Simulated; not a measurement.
**4-layer 1T-ZrSe2 (AA) in a perpendicular field**

Aim: how the 4-layer 1T-ZrSe2 (AA) screens a field along its normal, and what the field does to its bands. A positive field points along +c.

Calculated with an electronic-structure code; plane-wave DFT, PBE-D3(BJ), built-in PAW, in the first sound run; inputs show where later runs differ.

### 1. Starting point

The cell holds 12 atoms: 8 Se and 4 Zr. Its edges and angles: a = 3.800 Å, b = 3.800 Å, c = 77.353 Å, α = 90.0°, β = 90.0°, γ = 120.0°. Regions: layer 1: 1T-ZrSe2, 3 atoms (2 Se and 1 Zr); layer 2: 1T-ZrSe2, 3 atoms (2 Se and 1 Zr); layer 3: 1T-ZrSe2, 3 atoms (2 Se and 1 Zr); layer 4: 1T-ZrSe2, 3 atoms (2 Se and 1 Zr). Vacuum lies along c.

Structure file:

```cif
data_structure
_symmetry_space_group_name_H-M 'P 1'
_symmetry_Int_Tables_number 1
_cell_length_a 3.8000
_cell_length_b 3.8000
_cell_length_c 77.3534
_cell_angle_alpha 90.000
_cell_angle_beta 90.000
_cell_angle_gamma 120.000
_cell_volume 967.34
loop_
_atom_site_label
_atom_site_type_symbol
_atom_site_fract_x
_atom_site_fract_y
_atom_site_fract_z
_atom_site_occupancy
Se1 Se 0.66667 0.33333 0.35034 1
Zr2 Zr 0.00000 0.00000 0.37273 1
Se3 Se 0.33333 0.66667 0.39511 1
Se4 Se 0.66667 0.33333 0.43519 1
Zr5 Zr 0.00000 0.00000 0.45758 1
Se6 Se 0.33333 0.66667 0.47996 1
Se7 Se 0.66667 0.33333 0.52004 1
Zr8 Zr 0.00000 0.00000 0.54242 1
Se9 Se 0.33333 0.66667 0.56481 1
Se10 Se 0.66667 0.33333 0.60489 1
Zr11 Zr 0.00000 0.00000 0.62727 1
Se12 Se 0.33333 0.66667 0.64966 1
```

### 2. Relaxation

The starting cell is a guess, so the in-plane lattice and the atoms are relaxed first, with the slab cut off from its images along the normal.

Contents of input.yaml:

```yaml
crystal:
  lattice:
    - [3.8, 0.0, 0.0]
    - [-1.9, 3.2908965344, 0.0]
    - [0.0, 0.0, 77.3533846619]
  atoms:
    - { symbol: Se, position: [0.6666666667, 0.3333333333, 0.3503401967] }
    - { symbol: Zr, position: [0.0, 0.0, 0.3727267166] }
    - { symbol: Se, position: [0.3333333333, 0.6666666667, 0.3951132364] }
    - { symbol: Se, position: [0.6666666667, 0.3333333333, 0.4351890523] }
    - { symbol: Zr, position: [0.0, 0.0, 0.4575755722] }
    - { symbol: Se, position: [0.3333333333, 0.6666666667, 0.479962092] }
    - { symbol: Se, position: [0.6666666667, 0.3333333333, 0.520037908] }
    - { symbol: Zr, position: [0.0, 0.0, 0.5424244278] }
    - { symbol: Se, position: [0.3333333333, 0.6666666667, 0.5648109477] }
    - { symbol: Se, position: [0.6666666667, 0.3333333333, 0.6048867636] }
    - { symbol: Zr, position: [0.0, 0.0, 0.6272732834] }
    - { symbol: Se, position: [0.3333333333, 0.6666666667, 0.6496598033] }
  periodic: [true, true, false]
kpoints:
  mp_grid: { grid: [12, 12, 1] }
hamiltonian:
  xc: pbe
  dispersion: d3bj
scf:
  occupations: { method: fermi_dirac, width: 0.05 }
  convergence: { dr2_threshold: 1.0e-09 }
relax:
  f_tol: 0.004
  max_steps: 90
  cell: {}
output:
  write_potential: true
  write_density: true
  volumetric_format: npy
```

Launch:

```bash
$ dft run input.yaml --threads 4 --pin off --max-ram 12288MiB --backend cpu --events-out ev --progress --plain --runs-dir out
```

Numbers of over 12 decimals in the logs are rounded to 6 here.

Log:

```text
Warning: relax.cell: scf.convergence.dr2_threshold = 1e-9 eV is looser than the 1.09175578243e-10 eV advised for a relaxation that steers and ends on the stress (1e-10 eV for each atom of the cell: 12, times the square of relax.cell.stress_2d_tol = 0.05 N/m over 33.2 Å (the atoms' height at the walk's start and 5 Å past either face), 1.508e-2 GPa, over a crystal's default 0.05). What an SCF threshold leaves in a stress goes as its square root, and in the free energy as the threshold itself, and one threshold admits the most on a small cell: [figures from the program's tests cut] Set scf.convergence.dr2_threshold to 1.09175578243e-10 eV or tighter. [rest of the remark cut]
Engine: dft, x86_64-unknown-linux-gnu
Pseudopotentials: kind: paw
Pseudopotential: Se, paw, valence charge 16, recommended cutoff 420 eV (normal), Se.paw
Pseudopotential: Zr, paw, valence charge 12, recommended cutoff 420 eV (normal), Zr.paw
Functional definition: PBE
  parameter kappa = 0.804
  parameter beta = 0.066725
  exchange = pbe_x(kappa = kappa, mu = beta*pi^2/3)
  correlation = pbe_c(beta = beta)
Crystal: 12 atoms, lattice volume = 967.336 Å³
Basis set: ecut = 420 eV, 18943 PW (Γ), exchange–correlation on 54×54×1080 points (8 copies of the dense FFT grid, shifted against one another)
Bands: 106, of which v1, the nominal top of the filled ones, is band 88 counted from 1 (87 counted from 0)
Symmetry: 12 space group operations
Space group: P-3m1 (ITA 164), of the structure as read, at distance tolerance 9.9e-5 Å
k-points: 19 of 144
Non-local potential: Se, projectors of the file, l = 0: 2, l = 1: 2, l = 2: 3, l = 3: 1
Non-local potential: Zr, projectors of the file, l = 0: 3, l = 1: 2, l = 2: 2, l = 3: 2
PAW form: soft (Blöchl's): semilocal exchange-correlation on the pseudo side does not see the compensation charge
PAW one-centre angular grid: Se, 590 points (default); XC on 64 Gauss nodes
PAW one-centre angular grid: Zr, 590 points (default); XC on 64 Gauss nodes
Initial density: superposition of atomic densities (neutral atoms: chi_scale 0, normalization atom), corrected by the library's trained network
Initial wavefunctions: pseudopotential atomic-orbital guess
Functional: x = pbe(κ = 0.804, μ = 0.219515), c = pbe(β = 0.066725)
SCF iter   1: F=—  HF=-60507.432969 eV  |F-HF|=—  |Δ(HF+E_count)|=         —  Δρ=6.71e-4  dr2=1.29e-2  ethr=1.77e-3  ⟨swp⟩=9.1  Hψ=8580  notcnv=0  defer=47
preconditioner: auto → LDOS  [metal: Δε(μ)=0.044 eV  Ē_g=7.204 eV  σ=0.050 eV  W_gap=0.21  n_scr=164 (ndim 8)  ℏωp=9.6 eV  f_vac=0.658  D(μ)=0.99/eV (n_scr^D=10)  β→1.0]
SCF iter   2: F=—  HF=-60507.433973 eV  |F-HF|=—  |Δ(HF+E_count)|=   1.00e-3  Δρ=7.96e-4  dr2=6.33e-2  ethr=7.35e-6  ⟨swp⟩=4.0  Hψ=5272  notcnv=0  defer=102
SCF iter   3: F=—  HF=-60507.428267 eV  |F-HF|=—  |Δ(HF+E_count)|=   5.71e-3  Δρ=3.83e-4  dr2=8.38e-3  ethr=7.35e-6  ⟨swp⟩=2.8  Hψ=2888  notcnv=0  defer=102
SCF iter   4: F=—  HF=-60507.427316 eV  |F-HF|=—  |Δ(HF+E_count)|=   9.52e-4  Δρ=8.43e-5  dr2=4.87e-4  ethr=4.76e-6  ⟨swp⟩=2.7  Hψ=2717  notcnv=0  defer=102
SCF iter   5: F=—  HF=-60507.427246 eV  |F-HF|=—  |Δ(HF+E_count)|=   6.96e-5  Δρ=3.57e-5  dr2=4.07e-5  ethr=2.77e-7  ⟨swp⟩=3.0  Hψ=3115  notcnv=0  defer=102
SCF iter   6: F=—  HF=-60507.427205 eV  |F-HF|=—  |Δ(HF+E_count)|=   4.15e-5  Δρ=1.52e-5  dr2=1.37e-5  ethr=2.31e-8  ⟨swp⟩=3.0  Hψ=3169  notcnv=0  defer=102
SCF iter   7: F=—  HF=-60507.427501 eV  |F-HF|=—  |Δ(HF+E_count)|=   2.97e-4  Δρ=3.81e-6  dr2=1.89e-7  ethr=7.78e-9  ⟨swp⟩=2.7  Hψ=2658  notcnv=0  defer=94
SCF iter   8: F=—  HF=-60507.427501 eV  |F-HF|=—  |Δ(HF+E_count)|=   2.05e-7  Δρ=1.63e-6  dr2=3.41e-8  ethr=1.07e-10  ⟨swp⟩=3.2  Hψ=3340  notcnv=0  defer=94
SCF iter   9: F=—  HF=-60507.427502 eV  |F-HF|=—  |Δ(HF+E_count)|=   1.27e-7  Δρ=4.58e-7  dr2=4.94e-9  ethr=1.94e-11  ⟨swp⟩=3.0  Hψ=3068  notcnv=0  defer=94
SCF iter  10: F=—  HF=-60507.427502 eV  |F-HF|=—  |Δ(HF+E_count)|=   1.35e-8  Δρ=2.11e-7  dr2=2.22e-9  ethr=1.00e-12  ⟨swp⟩=10.7  Hψ=13316  notcnv=0
SCF iter  11: F=-60507.427502 eV  HF=-60507.427502 eV  |F-HF|=2.10e-9  |Δ(HF+E_count)|=   2.37e-9  Δρ=8.10e-8  dr2=7.68e-11  ethr=1.00e-12  ⟨swp⟩=8.6  Hψ=10375  notcnv=0
SCF 1 converged in 11 iterations: F = -60507.427502 eV  dr2 = 7.68e-11
  greatest PAW one-centre occupation: 1.000 electrons in one spin orbital (limit 2), on the Se atom at site 6 (counted from 0), in its partial waves of l = 2
relax step   1: F+E_penalty+E_count = -60507.42750161 eV  Δ(F+E_penalty+E_count) = +0.000e0 eV  max|allowed force component| = 1.417e0 eV/Å  Δτ_max = 0.0000 Å  P = -15.841 N/m  Ω = 967.336 Å³  fix = [c, alpha, beta]  reactions: c -0.000 N/m  (11 SCF iters, accepted)
Crystal: 12 atoms, lattice volume = 941.694 Å³
Basis set: ecut = 420 eV, 18499 PW (Γ), exchange–correlation on 54×54×1080 points (8 copies of the dense FFT grid, shifted against one another)
Initial density: handed on by an earlier stage of this run
Initial wavefunctions: those handed on with the density
iter 1 solved again at ethr=6.89e-4 eV; its pass at ethr=3.10e-3 eV (dr2=1.21e0 eV) is discarded
SCF iter   1: F=—  HF=-60508.460617 eV  |F-HF|=—  |Δ(HF+E_count)|=         —  Δρ=5.56e-3  dr2=1.21e0  ethr=6.89e-4  ⟨swp⟩=3.4  Hψ=11277  notcnv=0
preconditioner: auto → LDOS  [insulator: Δε(μ)=0.236 eV  Ē_g=7.637 eV  σ=0.050 eV  W_gap=0.82  n_scr=152 (ndim 8)  ℏωp=9.7 eV  f_vac=0.665  D(μ)=0.29/eV (n_scr^D=4)  ε∞_Penn≈2.6  β→1.0]
SCF iter   2: F=—  HF=-60510.749282 eV  |F-HF|=—  |Δ(HF+E_count)|=    2.29e0  Δρ=1.67e-2  dr2=1.28e1  ethr=6.88e-4  ⟨swp⟩=6.1  Hψ=6007  notcnv=0  defer=48  recentre
preconditioner: auto → Resta (q_TF=auto, 2.063 Å⁻¹)  ε∞=2.3  [insulator: Δε(μ)=0.978 eV  Ē_g=8.358 eV  σ=0.050 eV  W_gap=1.00  n_scr=152 (ndim 8)  ℏωp=9.7 eV  f_vac=0.665  D(μ)=0.00/eV (n_scr^D=0)  ε∞_Penn≈2.3  vacuum switching on, ρ_ref=5.1e-3 e/Å³  β→0.5]
SCF iter   3: F=—  HF=-60508.239775 eV  |F-HF|=—  |Δ(HF+E_count)|=    2.51e0  Δρ=1.66e-3  dr2=2.01e-2  ethr=6.88e-4  ⟨swp⟩=4.7  Hψ=4417  notcnv=0  defer=142
SCF iter   4: F=—  HF=-60508.243241 eV  |F-HF|=—  |Δ(HF+E_count)|=   3.47e-3  Δρ=1.02e-3  dr2=2.73e-2  ethr=1.14e-5  ⟨swp⟩=3.4  Hψ=4504  notcnv=0  defer=150
SCF iter   5: F=—  HF=-60508.238584 eV  |F-HF|=—  |Δ(HF+E_count)|=   4.66e-3  Δρ=2.64e-4  dr2=2.36e-3  ethr=1.14e-5  ⟨swp⟩=2.8  Hψ=2721  notcnv=0  defer=150
SCF iter   6: F=—  HF=-60508.238514 eV  |F-HF|=—  |Δ(HF+E_count)|=   7.00e-5  Δρ=1.88e-4  dr2=3.03e-3  ethr=1.34e-6  ⟨swp⟩=3.1  Hψ=3110  notcnv=0  defer=150
[...]
relax step  10: F+E_penalty+E_count = -60508.50722105 eV  Δ(F+E_penalty+E_count) = -7.802e-5 eV  max|allowed force component| = 2.131e-2 eV/Å  Δτ_max = 0.0127 Å  P = +0.061 N/m  Ω = 937.509 Å³  energy of the carried Pulay correction = +8.050e-4 eV  fix = [c, alpha, beta]  reactions: c +0.000 N/m  (10 SCF iters, accepted)
relax step  11: F+E_penalty+E_count = -60508.50734094 eV  Δ(F+E_penalty+E_count) = -1.199e-4 eV  max|allowed force component| = 5.243e-4 eV/Å  Δτ_max = 0.0039 Å  P = -0.002 N/m  Ω = 937.135 Å³  energy of the carried Pulay correction = +8.152e-4 eV  fix = [c, alpha, beta]  reactions: c -0.000 N/m  (10 SCF iters, accepted)
Basis set: ecut = 420 eV, 18427 PW (Γ), exchange–correlation on 50×50×1080 points (8 copies of the dense FFT grid, shifted against one another)
Initial wavefunctions: pseudopotential atomic-orbital guess (no wavefunctions were taken with the density)
iter 1 solved again at ethr=1.40e-6 eV; its pass at ethr=3.10e-3 eV (dr2=2.47e-3 eV) is discarded
SCF iter   1: F=—  HF=-60508.506172 eV  |F-HF|=—  |Δ(HF+E_count)|=         —  Δρ=1.54e-5  dr2=3.35e-7  ethr=1.40e-6  ⟨swp⟩=5.6  Hψ=15655  notcnv=0
eigensolver tolerance schedule: the retry pair's looser diagonalisation over-reported the residual by 7370.19 of it (diagonalisation noise at an unbounded share of the residual, at the tolerance the schedule requests for it); recorded, not acted on — ethr = c·dr2/N_el stays at c = 1.0e-1
preconditioner: auto → LDOS  [insulator: Δε(μ)=0.192 eV  Ē_g=7.731 eV  σ=0.050 eV  W_gap=0.73  n_scr=152 (ndim 8)  ℏωp=9.7 eV  f_vac=0.681  D(μ)=0.31/eV (n_scr^D=4)  ε∞_Penn≈2.6  β→1.0]
SCF iter   2: F=—  HF=-60508.506410 eV  |F-HF|=—  |Δ(HF+E_count)|=   2.38e-4  Δρ=4.33e-6  dr2=5.53e-7  ethr=1.91e-10  ⟨swp⟩=5.1  Hψ=6711  notcnv=0
SCF iter   3: F=—  HF=-60508.506410 eV  |F-HF|=—  |Δ(HF+E_count)|=   1.74e-7  Δρ=4.88e-6  dr2=8.06e-7  ethr=1.91e-10  ⟨swp⟩=2.8  Hψ=3949  notcnv=0
SCF iter   4: F=—  HF=-60508.506410 eV  |F-HF|=—  |Δ(HF+E_count)|=   1.29e-7  Δρ=1.21e-6  dr2=6.04e-9  ethr=1.91e-10  ⟨swp⟩=2.9  Hψ=3038  notcnv=0
SCF iter   5: F=—  HF=-60508.506410 eV  |F-HF|=—  |Δ(HF+E_count)|=   1.72e-9  Δρ=5.48e-7  dr2=2.13e-8  ethr=3.43e-12  ⟨swp⟩=4.4  Hψ=4522  notcnv=0
SCF iter   6: F=—  HF=-60508.506410 eV  |F-HF|=—  |Δ(HF+E_count)|=  2.91e-11  Δρ=1.91e-7  dr2=1.17e-9  ethr=3.43e-12  ⟨swp⟩=2.4  Hψ=2599  notcnv=0
SCF iter   7: F=-60508.506410 eV  HF=-60508.506410 eV  |F-HF|=0.00e0  |Δ(HF+E_count)|=   2.98e-9  Δρ=9.50e-8  dr2=2.30e-10  ethr=1.00e-12  ⟨swp⟩=15.2  Hψ=13760  notcnv=0
SCF 12 converged in 7 iterations: F = -60508.506410 eV  dr2 = 2.30e-10
relax step  12: F+E_penalty+E_count = -60508.50640955 eV  Δ(F+E_penalty+E_count) = +9.314e-4 eV  max|allowed force component| = 6.574e-4 eV/Å  Δτ_max = 0.0000 Å  P = +0.001 N/m  Ω = 937.135 Å³  fix = [c, alpha, beta]  reactions: c +0.000 N/m  stress off target by 1.28e-3 N/m on what of the cell is left free  SCF on the basis re-selected at this cell (its energy is not comparable with the rows above)  (7 SCF iters)
basis re-selected at this cell: Δ(F+E_penalty+E_count) = +9.314e-4 eV, ΔP = +0.004 N/m vs the last step (what re-selecting the basis moved, of the pressure what is left beyond the Pulay correction that the steps carried, after the strain that the cell walked since its last selection, with what the two solves' SCF thresholds leave and, on support functions, any second-order correction that the steps lacked; it is no measure of the basis error at this ecutwfc). The dense FFT grid was sized anew with the basis: this SCF ran on 25×25×540 points, the steps before it on 27×27×540, so part of this shift can come from that change (see relax.cell in the input reference). [rest of the remark cut]
WARN: The output density's exchange-correlation potential varies sharply where the density is thin. Do not read a vacuum level from v_tot or v_xc, or from such a field of the output density. On a cell that repeats whose density bears no net charge and no dipole along the vacuum's axis use v_es (v_loc + v_h of the components); under efield.dipole_correction with no amplitude use v_es + v_field, which holds any externa [...]
SCF converged after 7 iterations
Free energy (F): -60508.506410 eV
Harris-Foulkes:  -60508.506410 eV  (|F-HF|=0.00e0)
Internal energy: -60508.503116 eV  (E = F + TS)
E sigma→0 (E₀):  -60508.504763 eV
Entropy (-TS):   -0.003293 eV (-0.274 meV/atom)
Fermi energy:    -5.394080 eV
--- Per-component energies (eV) ---
  E_band       = -6099.226803
  E_kinetic    = 2283.934888
  E_local      = -2652426.725562  (includes V_loc(G=0)·N_el)
  E_nonlocal   = -4455.909431
  E_hartree    = 1324308.671306
  E_xc         = -1486.041516
  E_vxc        = -1556.375018  (∫ρ·V_xc dr)
  E_paw        = -27101.254882  (= ΣΔE_a)
  E_vpaw       = 1438.509371  (= ΣTr[D̂ρ^β])
  E_aug_tail   = -0.004644  (compensation charges beyond the density's cutoff)
  E_ewald      = 1298373.269801
  E_disp       = -4.443074  (pairwise vdW)
  E_smearing   = -0.003293  (= −TS)
  E_closure    = -0.000000  (closes the sum)
  Σ components = -60508.506410   (vs F -60508.506410, Δ=0.00e0)
--- Forces (eV/Å), atoms counted from 1 ---
  atom   1  Se    -0.00000000     0.00000000    -0.00054106
  atom   2  Zr     0.00000000    -0.00000000    -0.00012779
  atom   3  Se     0.00000000    -0.00000000    -0.00011856
  atom   4  Se    -0.00000000     0.00000000    -0.00065742
  atom   5  Zr     0.00000000    -0.00000000     0.00028952
  atom   6  Se     0.00000000    -0.00000000     0.00029364
  atom   7  Se     0.00000000     0.00000000    -0.00029364
  atom   8  Zr    -0.00000000     0.00000000    -0.00028952
  atom   9  Se     0.00000000    -0.00000000     0.00065742
  atom  10  Se    -0.00000000     0.00000000     0.00011856
  atom  11  Zr    -0.00000000     0.00000000     0.00012779
  atom  12  Se     0.00000000    -0.00000000     0.00054106
  max |Σ_I F_I| component: 1.39e-17 eV/Å
--- 2D stress c σ (N/m, compression-positive) ---
        0.001279       0.000000       0.000000
        0.000000       0.001279       0.000000
        0.000000       0.000000       0.000000
  P = ½ c Tr σ = 0.0013 N/m
--- Band table (eV; the first three rows and the last of 19) ---
  k-point 0: bands = [... 84 lower, -5.5166, -5.5166, -5.4726, -5.4726, -4.4423, -4.4423, -4.4258, -4.4258, ... 14 higher]
  k-point 1: bands = [... 84 lower, -5.8701, -5.7759, -5.7250, -5.6426, -4.3812, -4.3640, -4.3504, -4.3457, ... 14 higher]
  k-point 2: bands = [... 84 lower, -6.1860, -6.1278, -6.0954, -5.7855, -4.5280, -4.5006, -4.4916, -4.4857, ... 14 higher]
  k-point 18: bands = [... 84 lower, -7.6011, -7.6011, -7.4957, -7.3198, -3.6248, -3.6018, -3.5795, -3.5731, ... 14 higher]
  the weakly bound empty levels are not read free of the cell's end (no_gap_told)
--- Relaxed structure (11 steps of the walk, 10 accepted, 1 SCFs on fresh bases) ---
  F+E_penalty+E_count = -60508.50640955 eV   max|allowed force component| = 6.574e-4 eV/Å   (the final SCF, on the basis selected at the relaxed cell)
  cell:  # Å, volume = 937.1354 Å³
    - [3.740212, 0, 0]
    - [-1.870106, 3.239118, 0]
    - [0, 0, 77.3533846619]
  atoms:
    - { symbol: Se, position: [0.666667, 0.333333, 0.362145] }
    - { symbol: Zr, position: [2.6394723320993905e-17, 0, 0.382841] }
    - { symbol: Se, position: [0.333333, 0.666667, 0.403481] }
    - { symbol: Se, position: [0.666667, 0.333333, 0.440346] }
    - { symbol: Zr, position: [8.902052034313806e-18, 0, 0.460987] }
    - { symbol: Se, position: [0.333333, 0.666667, 0.481624] }
    - { symbol: Se, position: [0.666667, 0.333333, 0.518376] }
    - { symbol: Zr, position: [-8.902052034313809e-18, 0, 0.539013] }
    - { symbol: Se, position: [0.333333, 0.666667, 0.559654] }
    - { symbol: Se, position: [0.666667, 0.333333, 0.596519] }
    - { symbol: Zr, position: [-2.6394723320993912e-17, 0, 0.617159] }
    - { symbol: Se, position: [0.333333, 0.666667, 0.637855] }
```

Wall time 5.7 min (4 threads of Intel Xeon Platinum 8375C at 2.90GHz (Ice Lake), shared host); peak memory 3.3 GiB; 22 min of CPU time.

Step by step:

```
step  energy less that of the first step (eV)  largest force component (eV/Å)  volume (Å³)
   1                                   0.0000                          1.4174       967.34
   2                                  -0.8110                          0.6103       941.69
   3                                  -0.9658                          0.0853       937.06
   4                                  -1.0132                          0.0581       933.40
   5                                  -1.0567                          0.0301       934.41
   6                                  -1.0780                          0.0218       936.01
   7                                  -1.0779                          0.0381       936.63
   8                                  -1.0794                          0.0118       936.87
   9                                  -1.0796                          0.0231       936.56
  10                                  -1.0797                          0.0213       937.51
  11                                  -1.0798                          0.0005       937.14
 12*                                  -1.0789                          0.0007       937.14
```

Relaxation steps marked * repeat the geometry before them on a plane-wave basis chosen anew for their cell, so energy and pressure can jump there. Relaxation step 7 was tried and not accepted.

The run keeps the 12 symmetry operations that it works with, so distortions that break them were not tested.

```csv
cell as run,before,after,change
a (Å),3.800,3.740,-1.6 %
b (Å),3.800,3.740,-1.6 %
```

The atoms that moved most (Å, along periodic axes as changes of fractional coordinates times the final cell, across vacuum about the mean position):

```csv
atom,dx,dy,dz,length
Se12,0.000,0.000,-0.913,0.913
Se1,0.000,0.000,0.913,0.913
Zr2,0.000,0.000,0.782,0.782
Zr11,0.000,0.000,-0.782,0.782
Se3,0.000,0.000,0.647,0.647
Se10,0.000,0.000,-0.647,0.647
Se9,0.000,0.000,-0.399,0.399
Se4,0.000,0.000,0.399,0.399
```

Numbers from this step:

```
energy at zero smearing : -60508.5048 eV
```

The lattice constant a goes from 3.800 to 3.740 Å.

[end of part 1 of 3]

[Logs are printed without paths, hosts, clocks, repeated set-up lines and the standing remarks that a program may print on its own settings, such as how far it seeks lower states.]

[Hosts, paths, dates, database ids (printed as entryN), source tags and the programs' standing remarks are cut or masked in the printed files.]

[Maps of the electrostatic potential energy from the program leave out the sawtooth potential of an applied field or a dipole correction, so their vacuum need not be flat; planar profiles and work functions include it.]
